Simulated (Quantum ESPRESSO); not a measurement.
# NaMnCl3: parallel and opposed starts, part 2 of 3

Does NaMnCl3 prefer parallel or opposed moments?

Quantum ESPRESSO 7.5; PBEsol with U = 4 eV on Mn d (ortho-atomic projectors); plane waves with GBRV 1.5 PBEsol potentials, no spin-orbit coupling.

So far, absolute magnetization (μB): step 2 (run 1, typed as ferro ++) 10.0.

**3. Run 2, typed as antiferro +−**

pw.in reads:

```
&CONTROL
  calculation = 'scf'
  prefix = 'pwscf'
  outdir = './tmp'
  pseudo_dir = './pseudo'
  disk_io = 'nowf'
/
&SYSTEM
  ibrav = 0
  celldm(1) = 8
  nat = 10
  ntyp = 4
  ecutwfc = 40
  ecutrho = 280
  nbnd = 59
  occupations = 'smearing'
  smearing = 'fd'
  degauss = 0.00367493
  nspin = 2
  starting_magnetization(1) = 0
  starting_magnetization(2) = 0.3
  starting_magnetization(3) = -0.3
  starting_magnetization(4) = 0
/
&ELECTRONS
  conv_thr = 2d-08
  electron_maxstep = 150
  mixing_beta = 0.3
/
ATOMIC_SPECIES
Na     22.9898 na_pbesol_v1.5.uspp.F.UPF
Mn1    54.9380 mn_pbesol_v1.5.uspp.F.UPF
Mn2    54.9380 mn_pbesol_v1.5.uspp.F.UPF
Cl     35.4500 cl_pbesol_v1.4.uspp.F.UPF
CELL_PARAMETERS alat
   0.7784490554630    0.4494377717186    1.4666636884752
  -0.7784490554630    0.4494377717186    1.4666636884752
   0.0000000000000   -0.8988755434372    1.4666636884752
ATOMIC_POSITIONS crystal
Na      0.1449000000    0.1449000000    0.1449000000
Na      0.8551000000    0.8551000000    0.8551000000
Mn1     0.3407000000    0.3407000000    0.3407000000
Mn2     0.6593000000    0.6593000000    0.6593000000
Cl      0.4490000000    0.7169000000    0.0672000000
Cl      0.0672000000    0.4490000000    0.7169000000
Cl      0.7169000000    0.0672000000    0.4490000000
Cl      0.5510000000    0.2831000000    0.9328000000
Cl      0.9328000000    0.5510000000    0.2831000000
Cl      0.2831000000    0.9328000000    0.5510000000
K_POINTS automatic
4 4 4 0 0 0
HUBBARD {ortho-atomic}
U Mn1-3d 4.0000
U Mn2-3d 4.0000
```

Started as:

```sh
$ OMP_NUM_THREADS=1 mpirun -n 4 pw.x -nk 4 -in pw.in > pw.out
```

The log of the run:

```text
[banner, memory and clock lines left out]
Program PWSCF v.7.5 starts

     Message from routine setup:
     using ibrav=0 with symmetry is DISCOURAGED, use correct ibrav instead

     bravais-lattice index     =            0
     lattice parameter (alat)  =       8.0000  a.u.
     unit-cell volume          =    1576.3459 (a.u.)^3
     number of atoms/cell      =           10
     number of atomic types    =            4
     number of electrons       =        90.00
     number of Kohn-Sham states=           59
     kinetic-energy cutoff     =      40.0000  Ry
     charge density cutoff     =     280.0000  Ry
     scf convergence threshold =      2.0E-08
     mixing beta               =       0.3000
     number of iterations used =            8  plain     mixing
     Exchange-correlation= SLA  PW   PSX  PSC
                           (   1   4  10   8   0   0   0)
     Hubbard projectors: ortho-atomic
     Hubbard parameters of DFT+U (Dudarev formulation) in eV:
     U(Mn1-3d) =  4.0000
     U(Mn2-3d) =  4.0000

     Internal variables: lda_plus_u =T, lda_plus_u_kind = 0

     Internal variables: orbital_resolved =F, hub_pot_fix =F, apply_U = F

     celldm(1)=   8.000000  celldm(2)=   0.000000  celldm(3)=   0.000000
     celldm(4)=   0.000000  celldm(5)=   0.000000  celldm(6)=   0.000000

     crystal axes: (cart. coord. in units of alat)
               a(1) = (   0.778449   0.449438   1.466664 )
               a(2) = (  -0.778449   0.449438   1.466664 )
               a(3) = (   0.000000  -0.898876   1.466664 )

     reciprocal axes: (cart. coord. in units 2 pi/alat)
               b(1) = (  0.642303  0.370834  0.227273 )
               b(2) = ( -0.642303  0.370834  0.227273 )
               b(3) = (  0.000000 -0.741667  0.227273 )

     PseudoPot. # 1 for Na read from file:
     na_pbesol_v1.5.uspp.F.UPF
     Pseudo is Ultrasoft, Zval =  9.0

     PseudoPot. # 2 for Mn read from file:
     mn_pbesol_v1.5.uspp.F.UPF
     Pseudo is Ultrasoft + core correction, Zval = 15.0

     PseudoPot. # 3 for Mn read from file:
     mn_pbesol_v1.5.uspp.F.UPF
     Pseudo is Ultrasoft + core correction, Zval = 15.0

     PseudoPot. # 4 for Cl read from file:
     cl_pbesol_v1.4.uspp.F.UPF
     Pseudo is Ultrasoft + core correction, Zval =  7.0

     atomic species   valence    mass     pseudopotential
     Na                9.00    22.98980     Na( 1.00)
     Mn1              15.00    54.93800     Mn( 1.00)
     Mn2              15.00    54.93800     Mn( 1.00)
     Cl                7.00    35.45000     Cl( 1.00)

     Starting magnetic structure
     atomic species   magnetization
     Na              0.000
     Mn1             0.300
     Mn2            -0.300
     Cl              0.000

      3 Sym. Ops. (no inversion) found

   Cartesian axes

     site n.     atom                  positions (alat units)
         1        Na     tau(   1) = (   0.0000000  -0.0000000   0.6375587  )
         2        Na     tau(   2) = (   0.0000000  -0.0000000   3.7624324  )
         3        Mn1    tau(   3) = (   0.0000000   0.0000000   1.4990770  )
         4        Mn2    tau(   4) = (   0.0000000   0.0000000   2.9009141  )
         5        Cl     tau(   5) = (  -0.2085465   0.4635951   1.8085430  )
         6        Cl     tau(   6) = (  -0.2972118  -0.4124041   1.8085430  )
         7        Cl     tau(   7) = (   0.5057584  -0.0511910   1.8085430  )
         8        Cl     tau(   8) = (   0.2085465  -0.4635951   2.5914481  )
         9        Cl     tau(   9) = (   0.2972118   0.4124041   2.5914481  )
        10        Cl     tau(  10) = (  -0.5057584   0.0511910   2.5914481  )

     number of k points=    14  Fermi-Dirac smearing, width (Ry)=  0.0037
                       cart. coord. in units 2pi/alat
        k(    1) = (   0.0000000   0.0000000   0.0000000), wk =   0.0156250
        k(    2) = (   0.0000000  -0.1854168   0.0568183), wk =   0.0937500
        k(    3) = (   0.0000000   0.3708337  -0.1136366), wk =   0.0468750
        k(    4) = (  -0.1605757  -0.0927084   0.1136366), wk =   0.0937500
        k(    5) = (  -0.1605757   0.4635421  -0.0568183), wk =   0.0937500
        [... 9 further k-points ...]

     Dense  grid:   124791 G-vectors     FFT dimensions: (  75,  75,  75)

     Smooth grid:    53855 G-vectors     FFT dimensions: (  60,  60,  60)

     Check: negative core charge=   -0.000017
     Generating pointlists ...
     new r_m :   0.2649 (alat units)  2.1192 (a.u.) for type    1
     new r_m :   0.2455 (alat units)  1.9639 (a.u.) for type    2
     new r_m :   0.2455 (alat units)  1.9639 (a.u.) for type    3
     new r_m :   0.2455 (alat units)  1.9639 (a.u.) for type    4

     Initial potential from superposition of free atoms

     starting charge      88.9869, renormalised to      90.0000

     negative rho (up, down):  4.648E-02 4.648E-02

     STARTING HUBBARD OCCUPATIONS:

     =================== HUBBARD OCCUPATIONS ===================
     ------------------------ ATOM    3 ------------------------
     Tr[ns(  3)] (up, down, total) =   5.00000  0.00000  5.00000
     Atomic magnetic moment for atom   3 =   5.00000
     [... lines left out ...]
     ------------------------ ATOM    4 ------------------------
     Tr[ns(  4)] (up, down, total) =   0.00000  5.00000  5.00000
     Atomic magnetic moment for atom   4 =  -5.00000
     [... lines left out ...]
     Number of occupied Hubbard levels =   10.0000

     Atomic wfc used for Hubbard projectors are orthogonalized

     Starting wfcs are   60 randomized atomic wfcs

     Self-consistent Calculation

     iteration #  1     ecut=    40.00 Ry     beta= 0.30
     Davidson diagonalization with overlap
     ethr =  1.00E-02,  avg # of iterations =  6.1

     =================== HUBBARD OCCUPATIONS ===================
     ------------------------ ATOM    3 ------------------------
     Tr[ns(  3)] (up, down, total) =   4.98012  0.17682  5.15694
     Atomic magnetic moment for atom   3 =   4.80330
     [... lines left out ...]
     ------------------------ ATOM    4 ------------------------
     Tr[ns(  4)] (up, down, total) =   0.17682  4.98002  5.15683
     Atomic magnetic moment for atom   4 =  -4.80320
     [... lines left out ...]
     Number of occupied Hubbard levels =   10.3138

     Threshold (ethr) on eigenvalues was too large:
     Diagonalizing with lowered threshold

     Davidson diagonalization with overlap
     ethr =  3.79E-04,  avg # of iterations =  5.3

     negative rho (up, down):  4.653E-02 4.653E-02

     total energy              =    -812.55041317 Ry
     estimated scf accuracy    <       0.33631759 Ry

     total magnetization       =     0.00 Bohr mag/cell
     absolute magnetization    =     9.74 Bohr mag/cell

     iteration #  2     ecut=    40.00 Ry     beta= 0.30
     Davidson diagonalization with overlap
     ethr =  3.74E-04,  avg # of iterations =  2.4

     negative rho (up, down):  4.603E-02 4.602E-02

     total energy              =    -812.57964860 Ry
     estimated scf accuracy    <       0.06836086 Ry

     total magnetization       =     0.00 Bohr mag/cell
     absolute magnetization    =     9.72 Bohr mag/cell

     [... further iterations left out ...]

     iteration # 10     ecut=    40.00 Ry     beta= 0.30
     Davidson diagonalization with overlap
     ethr =  7.94E-11,  avg # of iterations =  2.6

     negative rho (up, down):  4.454E-02 4.454E-02

     total energy              =    -812.59679346 Ry
     estimated scf accuracy    <       0.00000003 Ry

     total magnetization       =     0.00 Bohr mag/cell
     absolute magnetization    =     9.78 Bohr mag/cell

     iteration # 11     ecut=    40.00 Ry     beta= 0.30
     Davidson diagonalization with overlap
     ethr =  3.69E-11,  avg # of iterations =  3.0

     negative rho (up, down):  4.454E-02 4.454E-02

     Magnetic moment per site  (integrated on atomic sphere of radius R)
     atom   1 (R=0.265)  charge=  8.0981  magn= -0.0013
     atom   2 (R=0.265)  charge=  8.0981  magn=  0.0013
     atom   3 (R=0.245)  charge= 12.9783  magn=  4.4732
     atom   4 (R=0.245)  charge= 12.9783  magn= -4.4732
     atom   5 (R=0.245)  charge=  5.5582  magn=  0.0008
     atom   6 (R=0.245)  charge=  5.5582  magn=  0.0008
     atom   7 (R=0.245)  charge=  5.5582  magn=  0.0008
     atom   8 (R=0.245)  charge=  5.5582  magn= -0.0008
     atom   9 (R=0.245)  charge=  5.5582  magn= -0.0008
     atom  10 (R=0.245)  charge=  5.5582  magn= -0.0008

     End of self-consistent calculation

     =================== HUBBARD OCCUPATIONS ===================
     ------------------------ ATOM    3 ------------------------
     Tr[ns(  3)] (up, down, total) =   4.98546  0.23536  5.22082
     Atomic magnetic moment for atom   3 =   4.75010
     [... lines left out ...]
     ------------------------ ATOM    4 ------------------------
     Tr[ns(  4)] (up, down, total) =   0.23536  4.98546  5.22082
     Atomic magnetic moment for atom   4 =  -4.75010
     [... lines left out ...]
     Number of occupied Hubbard levels =   10.4416

     [... lines left out ...]
     the Fermi energy is     3.7502 ev

!    total energy              =    -812.59679362 Ry
     estimated scf accuracy    <       0.00000001 Ry
     smearing contrib. (-TS)   =      -0.00000000 Ry
     internal energy E=F+TS    =    -812.59679362 Ry

     The total energy is F=E-TS. E is the sum of the following terms:
     one-electron contribution =    -557.34157552 Ry
     hartree contribution      =     302.91657370 Ry
     xc contribution           =    -137.47843451 Ry
     ewald contribution        =    -420.76197905 Ry
     Hubbard energy            =       0.06862177 Ry

     total magnetization       =    -0.00 Bohr mag/cell
     absolute magnetization    =     9.78 Bohr mag/cell

     convergence has been achieved in  11 iterations
```

Run time: 97 s. Hardware: 4 MPI ranks of Arm Neoverse V2, shared host; peak memory 1.2 GiB; 6.4 min of CPU time.

Spin moment in the atom's sphere by atom:

```
atom  spin moment in the atom's sphere (μB)
 Na1                                   0.00
 Na2                                   0.00
 Mn3                                   4.47
 Mn4                                  -4.47
 Cl5                                   0.00
 Cl6                                   0.00
 Cl7                                   0.00
 Cl8                                   0.00
 Cl9                                   0.00
Cl10                                   0.00
```

Numbers from this step:

| Quantity | Value |
| --- | --- |
| smearing term TS | 9.63e-11 eV |
| magnetization | 0 μB |
| absolute magnetization | 9.784 μB |
| final state | antiferromagnetic |

Spin density in the ac plane of the conventional cell at fractional y = 0.000, with atoms of Na and Mn and Cl within 0.2 Å of it.

Values in e/Å³, 13 rows by 16 columns, each cell a mean:
```
 0.0  0.0  0.0  0.0  0.0  0.0  0.0  0.0  0.0  0.0  0.0  0.0  0.0  0.0  0.0  0.0
 0.0  0.0  0.0  0.0  0.0  0.0  0.0  0.0  0.0  0.0  0.0  0.0  0.0  0.0  0.0  0.0
 0.0  0.0  0.0  0.0  0.0  0.0  0.0  0.0  0.0  0.0  0.0  0.0  0.0  0.0  0.0  0.0
-0.2 -0.1  0.0  0.0  0.0  0.0  0.0  0.0  0.0  0.0  0.0  0.0  0.0  0.0 -0.1 -0.2
-3.7 -1.2 -0.2  0.0  0.0  0.0  0.0  0.0  0.0  0.0  0.0  0.0  0.0 -0.1 -0.6 -2.8
 0.0  0.0  0.0  0.0  0.0  0.0  0.0  0.0  0.0  0.0  0.0  0.0  0.0  0.0  0.0  0.0
 0.0  0.0  0.0  0.0  0.0  0.0  0.0  0.0  0.0  0.0  0.0  0.0  0.0  0.0  0.0  0.0
 0.1  0.0  0.0  0.0  0.0  0.0  0.0  0.0  0.0  0.0  0.0  0.0  0.0  0.0  0.0  0.1
 3.8  1.2  0.2  0.0  0.0  0.0  0.0  0.0  0.0  0.0  0.0  0.0  0.0  0.1  0.6  2.9
 0.1  0.1  0.0  0.0  0.0  0.0  0.0  0.0  0.0  0.0  0.0  0.0  0.0  0.0  0.0  0.1
 0.0  0.0  0.0  0.0  0.0  0.0  0.0  0.0  0.0  0.0  0.0  0.0  0.0  0.0  0.0  0.0
 0.0  0.0  0.0  0.0  0.0  0.0  0.0  0.0  0.0  0.0  0.0  0.0  0.0  0.0  0.0  0.0
 0.0  0.0  0.0  0.0  0.0  0.0  0.0  0.0  0.0  0.0  0.0  0.0  0.0  0.0  0.0  0.0
```
Columns run along a (6.6 Å), rows up along c (18.6 Å), edges of the conventional cell, whose origin can differ from the input's. Atoms in or near the plane, at fractional coordinates: Na at (0.00, 0.14), Na at (0.00, 0.86), Mn at (0.00, 0.34), Mn at (0.00, 0.66), Cl at (0.37, 0.08), Cl at (0.32, 0.74), Cl at (0.63, 0.92), Cl at (0.68, 0.26).

Valence density in the ac plane of the conventional cell at fractional y = 0.000, with atoms of Na and Mn and Cl within 0.2 Å of it. It is the smooth field of the valence electrons, not physical close to the nuclei.

Values in e/Å³, 13 rows by 16 columns, each cell a mean:
```
 0  0  0  0  0  0  0  0  1  1  1  1  0  0  0  0
10  2  0  0  0  0  0  0  1  1  1  1  0  0  1  6
 2  0  0  0  1  1  0  0  0  0  0  0  0  0  0  1
 1  0  0  1  1  1  1  0  0  0  0  0  0  0  0  0
10  4  0  0  0  0  0  0  0  0  1  1  0  0  1  9
 0  0  0  0  0  0  0  0  0  1  1  1  1  0  0  0
 0  0  0  0  0  0  0  0  0  0  0  0  0  0  0  0
 0  0  0  1  1  1  1  1  0  0  0  0  0  0  0  0
11  4  0  0  0  0  0  0  0  0  0  0  0  0  2  9
 0  0  0  0  0  0  0  0  0  1  1  1  1  1  0  0
 4  1  0  0  0  0  0  0  0  0  0  0  0  0  0  3
 7  1  0  0  1  1  1  1  0  0  0  0  0  0  0  5
 0  0  0  0  1  1  1  1  0  0  0  0  0  0  0  0
```
Columns run along a (6.6 Å), rows up along c (18.6 Å), edges of the conventional cell, whose origin can differ from the input's. Atoms in or near the plane, at fractional coordinates: Na at (0.00, 0.14), Na at (0.00, 0.86), Mn at (0.00, 0.34), Mn at (0.00, 0.66), Cl at (0.37, 0.08), Cl at (0.32, 0.74), Cl at (0.63, 0.92), Cl at (0.68, 0.26).

**4. The states side by side**

An order is kept where moments of 0.15 μB or more survive with the typed signs; meshes match where a doubled cell samples the same k points as the first cell.

Orders:

```
       start        final state  typed order kept  energy over the lowest (meV a seeded atom)  largest site moment (μB)  net moment (μB a cell of the first run)  mesh matched  CPU time (s)
    ferro ++      ferromagnetic               yes                                           0                     4.478                                       10           yes         367.7
antiferro +-  antiferromagnetic               yes                                       2.476                     4.473                                        0           yes         385.8
```

**5. The lowest state again, with its states saved**

pw.in, as its differences from that of step 3:

```diff
@@ -5,3 +5,3 @@
   pseudo_dir = './pseudo'
-  disk_io = 'nowf'
+  disk_io = 'low'
 /
@@ -11,6 +11,6 @@
   nat = 10
-  ntyp = 4
+  ntyp = 3
   ecutwfc = 40
   ecutrho = 280
-  nbnd = 59
+  nbnd = 67
   occupations = 'smearing'
@@ -21,4 +21,3 @@
   starting_magnetization(2) = 0.3
-  starting_magnetization(3) = -0.3
-  starting_magnetization(4) = 0
+  starting_magnetization(3) = 0
 /
@@ -31,4 +30,3 @@
 Na     22.9898 na_pbesol_v1.5.uspp.F.UPF
-Mn1    54.9380 mn_pbesol_v1.5.uspp.F.UPF
-Mn2    54.9380 mn_pbesol_v1.5.uspp.F.UPF
+Mn     54.9380 mn_pbesol_v1.5.uspp.F.UPF
 Cl     35.4500 cl_pbesol_v1.4.uspp.F.UPF
@@ -41,4 +39,4 @@
 Na      0.8551000000    0.8551000000    0.8551000000
-Mn1     0.3407000000    0.3407000000    0.3407000000
-Mn2     0.6593000000    0.6593000000    0.6593000000
+Mn      0.3407000000    0.3407000000    0.3407000000
+Mn      0.6593000000    0.6593000000    0.6593000000
 Cl      0.4490000000    0.7169000000    0.0672000000
@@ -52,3 +50,2 @@
 HUBBARD {ortho-atomic}
-U Mn1-3d 4.0000
-U Mn2-3d 4.0000
+U Mn-3d 4.0000
```

The log of the run:

```text
     [... lines left out ...]
Program PWSCF v.7.5 starts
     [... lines left out ...]
     number of atoms/cell      =           10
     [... lines left out ...]
     number of electrons       =        90.00
     number of Kohn-Sham states=           67
     kinetic-energy cutoff     =      40.0000  Ry
     charge density cutoff     =     280.0000  Ry
     scf convergence threshold =      2.0E-08
     [... lines left out ...]
      6 Sym. Ops., with inversion, found
     [... lines left out ...]
     number of k points=    14  Fermi-Dirac smearing, width (Ry)=  0.0037
     [... lines left out ...]
     iteration # 10     ecut=    40.00 Ry     beta= 0.30
     [... lines left out ...]
     Magnetic moment per site  (integrated on atomic sphere of radius R)
     atom   1 (R=0.265)  charge=  8.0981  magn=  0.0037
     atom   2 (R=0.265)  charge=  8.0981  magn=  0.0037
     atom   3 (R=0.245)  charge= 12.9780  magn=  4.4778
     atom   4 (R=0.245)  charge= 12.9780  magn=  4.4778
     atom   5 (R=0.245)  charge=  5.5582  magn=  0.0378
     atom   6 (R=0.245)  charge=  5.5582  magn=  0.0378
     atom   7 (R=0.245)  charge=  5.5582  magn=  0.0378
     atom   8 (R=0.245)  charge=  5.5582  magn=  0.0378
     atom   9 (R=0.245)  charge=  5.5582  magn=  0.0378
     atom  10 (R=0.245)  charge=  5.5582  magn=  0.0378
     [... lines left out ...]
     Tr[ns(  3)] (up, down, total) =   4.98577  0.23420  5.21997
     [... lines left out ...]
     Tr[ns(  4)] (up, down, total) =   4.98577  0.23420  5.21997
     [... lines left out ...]
     the Fermi energy is     5.5072 ev
!    total energy              =    -812.59715763 Ry
     estimated scf accuracy    <          6.1E-09 Ry
     smearing contrib. (-TS)   =      -0.00000000 Ry
     [... lines left out ...]
     total magnetization       =    10.00 Bohr mag/cell
     absolute magnetization    =    10.01 Bohr mag/cell
     convergence has been achieved in  10 iterations
```

The job ended after 95 s (4 MPI ranks; peak memory 1.2 GiB).

This step gave:

```yaml
smearing_term_ts: 3.80e-13 eV
magnetization: 10 μB
absolute_magnetization: 10.01 μB
final_state: ferromagnetic
largest_moment: 4.478 μB
```

(Part 2 of 3 ends here.)

[Logs and program files are shortened in this print: banners, set-up blocks, solver, clock and traceback lines can be left out without a mark of their own.]

[Logs are printed without paths, hosts, clocks, repeated set-up lines and the standing remarks that a program may print on its own settings, such as how far it seeks lower states.]

[Hosts, paths, dates, database ids (printed as entryN), source tags and the programs' standing remarks are cut or masked in the printed files.]

[Where a cell is said to come from a database of computed structures, the database is the Materials Project.]
